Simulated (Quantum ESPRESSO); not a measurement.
# NiO2 monolayer: parallel and opposed starts

Several magnetic starts are tried on NiO2 monolayer.

Method: PBE with U = 5.1 eV on Ni d, ortho-atomic projectors; plane waves, U on orthogonalised atomic orbitals unless named otherwise, collinear spin, no spin–orbit coupling, in Quantum ESPRESSO 7.5.

### Step 1. Starting point

The cell holds 3 atoms: 1 Ni and 2 O. Cell: a = 2.815 Å, b = 2.814 Å, c = 17.091 Å, α = 90.0°, β = 90.0°, γ = 120.0°. It derives from NiO2. one layer cut from the bulk crystal, unrelaxed, 15 A of vacuum. Vacuum lies along c.

### Step 2. Which atoms carry moments

One run in the crystal's own cell, under PBE with U = 5.1 eV on Ni d, ortho-atomic projectors, Quantum ESPRESSO with GBRV potentials, shows which elements keep a moment. Transition or f elements with 0.3 μB or more enter the spin model; moments induced on other atoms do not.

The input, pw.in:

```
&control
  calculation = 'scf'
  prefix = 'pw'
  outdir = './tmp/'
  pseudo_dir = './pseudo/'
  verbosity = 'low'
/
&system
  ibrav = 0
  nat = 3
  ntyp = 2
  ecutwfc = 45
  ecutrho = 360
  nbnd = 25
  occupations = 'smearing'
  smearing = 'fd'
  degauss = 0.00367493
  nspin = 2
  starting_magnetization(1) = 0.1111
/
&electrons
  conv_thr = 7.5e-09
  electron_maxstep = 120
  mixing_beta = 0.3
  mixing_mode = 'plain'
/
ATOMIC_SPECIES
  Ni 58.6934 Ni.upf
  O 15.9990 O.upf
CELL_PARAMETERS angstrom
  2.81463536 -0.00000021 0.00000000
  -1.40678236 2.43723679 0.00000000
  0.00000000 0.00000000 17.09069100
ATOMIC_POSITIONS crystal
  Ni 0.00000000 0.00000000 0.50000000
  O 0.67631200 0.33815600 0.56116500
  O 0.32368800 0.66184400 0.43883500
K_POINTS automatic
  10 10 1 0 0 0
HUBBARD {ortho-atomic}
U Ni-3d 5.1
```

Command:

```bash
$ OMP_NUM_THREADS=1 mpirun -n 4 pw.x -nk 4 -in pw.in > pw.out
```

The log of the run:

```text
Program PWSCF v.7.5 starts
[...]
unit-cell volume          =     791.1814 (a.u.)^3
     number of atoms/cell      =            3
[...]
number of electrons       =        30.00
     number of Kohn-Sham states=           25
     kinetic-energy cutoff     =      45.0000  Ry
     charge density cutoff     =     360.0000  Ry
     scf convergence threshold =      7.5E-09
[...]
Exchange-correlation= SLA  PW   PBE  PBE
[...]
Hubbard projectors: ortho-atomic
     Hubbard parameters of DFT+U (Dudarev formulation) in eV:
[...]
atomic species   magnetization
[...]
2 Sym. Ops., with inversion, found
[...]
number of k points=    52  Fermi-Dirac smearing, width (Ry)=  0.0037
[...]
Number of occupied Hubbard levels =    8.0000
     Atomic wfc used for Hubbard projectors are orthogonalized
[...]
iteration #  1     ecut=    45.00 Ry     beta= 0.30
[...]
Number of occupied Hubbard levels =    2.4581
     total energy              =    -387.68319093 Ry
     estimated scf accuracy    <      51.41349834 Ry
     total magnetization       =     2.02 Bohr mag/cell
     absolute magnetization    =     2.03 Bohr mag/cell
     iteration #  2     ecut=    45.00 Ry     beta= 0.30
[...]
total energy              =    -406.62728923 Ry
     estimated scf accuracy    <      28.24293044 Ry
     total magnetization       =     0.11 Bohr mag/cell
     absolute magnetization    =     0.13 Bohr mag/cell
     iteration #  3     ecut=    45.00 Ry     beta= 0.30
[...]
total energy              =    -407.19167181 Ry
     estimated scf accuracy    <       5.16248438 Ry
     total magnetization       =     0.10 Bohr mag/cell
     absolute magnetization    =     0.35 Bohr mag/cell
[...]
total energy              =    -407.53271036 Ry
[...]
iteration # 23     ecut=    45.00 Ry     beta= 0.30
[...]
total energy              =    -407.53271073 Ry
     estimated scf accuracy    <          8.0E-09 Ry
     total magnetization       =     0.00 Bohr mag/cell
     absolute magnetization    =     0.00 Bohr mag/cell
     iteration # 24     ecut=    45.00 Ry     beta= 0.30
[...]
Magnetic moment per site  (integrated on atomic sphere of radius R)
     atom   1 (R=0.282)  charge= 15.2066  magn=  0.0003
     atom   2 (R=0.282)  charge=  5.1484  magn= -0.0001
     atom   3 (R=0.282)  charge=  5.1484  magn= -0.0001
     End of self-consistent calculation
     =================== HUBBARD OCCUPATIONS ===================
     ------------------------ ATOM    1 ------------------------
     Tr[ns(  1)] (up, down, total) =   4.08617  4.08586  8.17203
     Atomic magnetic moment for atom   1 =   0.00031
     SPIN  1
     eigenvalues:
       0.552  0.557  0.992  0.992  0.993
     eigenvectors (columns):
      -0.000 -0.005  0.450  0.000 -0.893
       0.404 -0.689  0.468 -0.294  0.239
[...]
occupation matrix ns (before diag.):
[...]
SPIN  2
     eigenvalues:
[...]
eigenvectors (columns):
[...]
occupation matrix ns (before diag.):
[...]
0.001  0.000  0.210  0.838 -0.003
       0.001  0.210  0.000 -0.003  0.834
     Number of occupied Hubbard levels =    8.1720
     Number of k-points >= 100: set verbosity='high' to print the bands.
     the Fermi energy is    -3.9948 ev
!    total energy              =    -407.53271092 Ry
     estimated scf accuracy    <          3.2E-09 Ry
     smearing contrib. (-TS)   =      -0.00000000 Ry
     internal energy E=F+TS    =    -407.53271092 Ry
     The total energy is F=E-TS. E is the sum of the following terms:
     one-electron contribution =   -2006.52549744 Ry
     hartree contribution      =    1003.86006949 Ry
     xc contribution           =     -49.72191077 Ry
     ewald contribution        =     644.66096020 Ry
     Hubbard energy            =       0.19366760 Ry
     total magnetization       =     0.00 Bohr mag/cell
     absolute magnetization    =     0.00 Bohr mag/cell
     convergence has been achieved in  24 iterations
=------------------------------------------------------------------------------=
   JOB DONE.
=------------------------------------------------------------------------------=
```

Wall time 94 s (4 MPI ranks of Arm Neoverse V2, shared host); peak memory 0.98 GiB.

No atom keeps a moment above 0.05 μB.

The run ends non-magnetic; no element reaches 0.3 μB.

### Step 3. Parallel start

The parallel start is run again with a narrower occupation width, which is kinder to small moments.

Changes to pw.in since step 2:

```diff
@@ -16,3 +16,3 @@
   smearing = 'fd'
-  degauss = 0.00367493
+  degauss = 0.00293995
   nspin = 2
```

The log of the run:

```text
[banner, memory and clock lines left out]
Program PWSCF v.7.5 starts
[...]
unit-cell volume          =     791.1814 (a.u.)^3
     number of atoms/cell      =            3
[...]
number of electrons       =        30.00
     number of Kohn-Sham states=           25
     kinetic-energy cutoff     =      45.0000  Ry
     charge density cutoff     =     360.0000  Ry
     scf convergence threshold =      7.5E-09
[...]
Exchange-correlation= SLA  PW   PBE  PBE
[...]
Hubbard projectors: ortho-atomic
     Hubbard parameters of DFT+U (Dudarev formulation) in eV:
[...]
atomic species   magnetization
[...]
2 Sym. Ops., with inversion, found
[...]
number of k points=    52  Fermi-Dirac smearing, width (Ry)=  0.0029
[...]
Number of occupied Hubbard levels =    8.0000
     Atomic wfc used for Hubbard projectors are orthogonalized
[...]
iteration #  1     ecut=    45.00 Ry     beta= 0.30
[...]
Number of occupied Hubbard levels =    2.4617
     total energy              =    -387.71523569 Ry
     estimated scf accuracy    <      51.34647399 Ry
     total magnetization       =     2.03 Bohr mag/cell
     absolute magnetization    =     2.04 Bohr mag/cell
     iteration #  2     ecut=    45.00 Ry     beta= 0.30
[...]
total energy              =    -406.62476104 Ry
     estimated scf accuracy    <      28.21474407 Ry
     total magnetization       =     0.11 Bohr mag/cell
     absolute magnetization    =     0.13 Bohr mag/cell
     iteration #  3     ecut=    45.00 Ry     beta= 0.30
[...]
total energy              =    -407.19301733 Ry
     estimated scf accuracy    <       5.14745582 Ry
     total magnetization       =     0.09 Bohr mag/cell
     absolute magnetization    =     0.35 Bohr mag/cell
[...]
total energy              =    -407.53270994 Ry
[...]
iteration # 23     ecut=    45.00 Ry     beta= 0.30
[...]
total energy              =    -407.53271086 Ry
     estimated scf accuracy    <          9.3E-09 Ry
     total magnetization       =     0.00 Bohr mag/cell
     absolute magnetization    =     0.00 Bohr mag/cell
     iteration # 24     ecut=    45.00 Ry     beta= 0.30
[...]
Magnetic moment per site  (integrated on atomic sphere of radius R)
     atom   1 (R=0.282)  charge= 15.2066  magn=  0.0003
     atom   2 (R=0.282)  charge=  5.1484  magn= -0.0002
     atom   3 (R=0.282)  charge=  5.1484  magn= -0.0002
     End of self-consistent calculation
     =================== HUBBARD OCCUPATIONS ===================
     ------------------------ ATOM    1 ------------------------
     Tr[ns(  1)] (up, down, total) =   4.08618  4.08585  8.17203
     Atomic magnetic moment for atom   1 =   0.00033
     SPIN  1
     eigenvalues:
       0.552  0.557  0.992  0.992  0.993
     eigenvectors (columns):
      -0.000 -0.005  0.450  0.000 -0.893
       0.404 -0.689  0.468 -0.294  0.239
[...]
occupation matrix ns (before diag.):
[...]
SPIN  2
     eigenvalues:
[...]
eigenvectors (columns):
[...]
occupation matrix ns (before diag.):
[...]
0.001  0.000  0.210  0.838 -0.003
       0.001  0.210  0.000 -0.003  0.834
     Number of occupied Hubbard levels =    8.1720
     Number of k-points >= 100: set verbosity='high' to print the bands.
     the Fermi energy is    -3.9686 ev
!    total energy              =    -407.53271092 Ry
     estimated scf accuracy    <          3.3E-09 Ry
     smearing contrib. (-TS)   =      -0.00000000 Ry
     internal energy E=F+TS    =    -407.53271092 Ry
     The total energy is F=E-TS. E is the sum of the following terms:
     one-electron contribution =   -2006.52560595 Ry
     hartree contribution      =    1003.86018439 Ry
     xc contribution           =     -49.72191707 Ry
     ewald contribution        =     644.66096020 Ry
     Hubbard energy            =       0.19366750 Ry
     total magnetization       =     0.00 Bohr mag/cell
     absolute magnetization    =     0.00 Bohr mag/cell
     convergence has been achieved in  24 iterations
```

Elapsed: 92 s, on 4 MPI ranks; peak memory 1.1 GiB; 6.2 min of CPU time.

No atom keeps a moment above 0.05 μB.

The run ends non-magnetic.

### Step 4. Compensated q=(0,1/2,0) +− start

Some crystals lose a parallel moment but keep an opposed one, so this pattern is tried.

The input, pw.in:

```
&control
  calculation = 'scf'
  prefix = 'pw'
  outdir = './tmp/'
  pseudo_dir = './pseudo/'
  verbosity = 'low'
/
&system
  ibrav = 0
  nat = 6
  ntyp = 3
  ecutwfc = 45
  ecutrho = 360
  nbnd = 42
  occupations = 'smearing'
  smearing = 'fd'
  degauss = 0.00293995
  nspin = 2
  starting_magnetization(1) = 0.1111
  starting_magnetization(2) = -0.1111
/
&electrons
  conv_thr = 1.5e-08
  electron_maxstep = 120
  mixing_beta = 0.3
  mixing_mode = 'plain'
/
ATOMIC_SPECIES
  Ni1 58.6934 Ni.upf
  Ni2 58.6934 Ni.upf
  O 15.9990 O.upf
CELL_PARAMETERS angstrom
  2.81463536 -0.00000021 0.00000000
  -2.81356472 4.87447358 0.00000000
  0.00000000 0.00000000 17.09069100
ATOMIC_POSITIONS crystal
  Ni1 0.00000000 0.00000000 0.50000000
  Ni2 0.00000000 0.50000000 0.50000000
  O 0.67631200 0.16907800 0.56116500
  O 0.67631200 0.66907800 0.56116500
  O 0.32368800 0.33092200 0.43883500
  O 0.32368800 0.83092200 0.43883500
K_POINTS automatic
  10 5 1 0 0 0
HUBBARD {ortho-atomic}
U Ni1-3d 5.1
U Ni2-3d 5.1
```

The log of the run:

```text
[banner, memory and clock lines left out]
Program PWSCF v.7.5 starts
[...]
unit-cell volume          =    1582.3628 (a.u.)^3
     number of atoms/cell      =            6
[...]
number of electrons       =        60.00
     number of Kohn-Sham states=           42
     kinetic-energy cutoff     =      45.0000  Ry
     charge density cutoff     =     360.0000  Ry
[...]
The total energy is F=E-TS. E is the sum of the following terms:
     one-electron contribution =   -4013.04995464 Ry
     hartree contribution      =    2007.71903369 Ry
     xc contribution           =     -99.44375741 Ry
     ewald contribution        =    1289.32192040 Ry
     Hubbard energy            =       0.38733614 Ry
     total magnetization       =    -0.00 Bohr mag/cell
     absolute magnetization    =     0.00 Bohr mag/cell
     convergence has been achieved in  26 iterations
[key lines of the parts left out:]
!    total energy              =    -815.06542181 Ry
the Fermi energy is    -3.9718 ev
```

It took 3.3 min on 4 MPI ranks; peak memory 1.6 GiB; 13 min of CPU time.

No atom keeps a moment above 0.05 μB.

The run ends non-magnetic.

### Step 5. Compensated q=(1/2,0,0) +− start

Some crystals lose a parallel moment but keep an opposed one, so this pattern is tried.

This run holds the same structure in another cell (a 2.815 → 5.629 Å, b 5.628 → 2.814 Å).

Changes to pw.in since step 4:

```diff
@@ -32,4 +32,4 @@
 CELL_PARAMETERS angstrom
-  2.81463536 -0.00000021 0.00000000
-  -2.81356472 4.87447358 0.00000000
+  5.62927072 -0.00000042 0.00000000
+  -1.40678236 2.43723679 0.00000000
   0.00000000 0.00000000 17.09069100
@@ -37,9 +37,9 @@
   Ni1 0.00000000 0.00000000 0.50000000
-  Ni2 0.00000000 0.50000000 0.50000000
-  O 0.67631200 0.16907800 0.56116500
-  O 0.67631200 0.66907800 0.56116500
-  O 0.32368800 0.33092200 0.43883500
-  O 0.32368800 0.83092200 0.43883500
+  Ni2 0.50000000 0.00000000 0.50000000
+  O 0.33815600 0.33815600 0.56116500
+  O 0.83815600 0.33815600 0.56116500
+  O 0.16184400 0.66184400 0.43883500
+  O 0.66184400 0.66184400 0.43883500
 K_POINTS automatic
-  10 5 1 0 0 0
+  5 10 1 0 0 0
 HUBBARD {ortho-atomic}
```

The log of the run:

```text
[banner, memory and clock lines left out]
Program PWSCF v.7.5 starts
[...]
unit-cell volume          =    1582.3628 (a.u.)^3
     number of atoms/cell      =            6
[...]
number of electrons       =        60.00
     number of Kohn-Sham states=           42
     kinetic-energy cutoff     =      45.0000  Ry
     charge density cutoff     =     360.0000  Ry
[...]
The total energy is F=E-TS. E is the sum of the following terms:
     one-electron contribution =   -4013.05109894 Ry
     hartree contribution      =    2007.72023001 Ry
     xc contribution           =     -99.44380882 Ry
     ewald contribution        =    1289.32192040 Ry
     Hubbard energy            =       0.38733542 Ry
     total magnetization       =    -0.00 Bohr mag/cell
     absolute magnetization    =     0.00 Bohr mag/cell
     convergence has been achieved in  24 iterations
[key lines of the parts left out:]
!    total energy              =    -815.06542192 Ry
the Fermi energy is    -3.9774 ev
```

The job ended after 3.2 min (4 MPI ranks; peak memory 1.6 GiB; 13 min of CPU time).

No atom keeps a moment above 0.05 μB.

The run ends non-magnetic.

### Step 6. Summary of results

```json
{
  "start “parallel +”": "non-magnetic",
  "start “compensated q=(0,1/2,0) +−”": "non-magnetic",
  "start “compensated q=(1/2,0,0) +−”": "non-magnetic"
}
```

In words: NiO2 monolayer keeps no moment at this level from any start that finished.

[Logs and program files are shortened in this print: banners, set-up blocks, solver, clock and traceback lines can be left out without a mark of their own.]

[Logs are printed without paths, hosts, clocks, repeated set-up lines and the standing remarks that a program may print on its own settings, such as how far it seeks lower states.]

[Hosts, paths, dates, database ids (printed as entryN), source tags and the programs' standing remarks are cut or masked in the printed files.]

[Where a cell is said to come from a database of computed structures, the database is the Materials Project.]
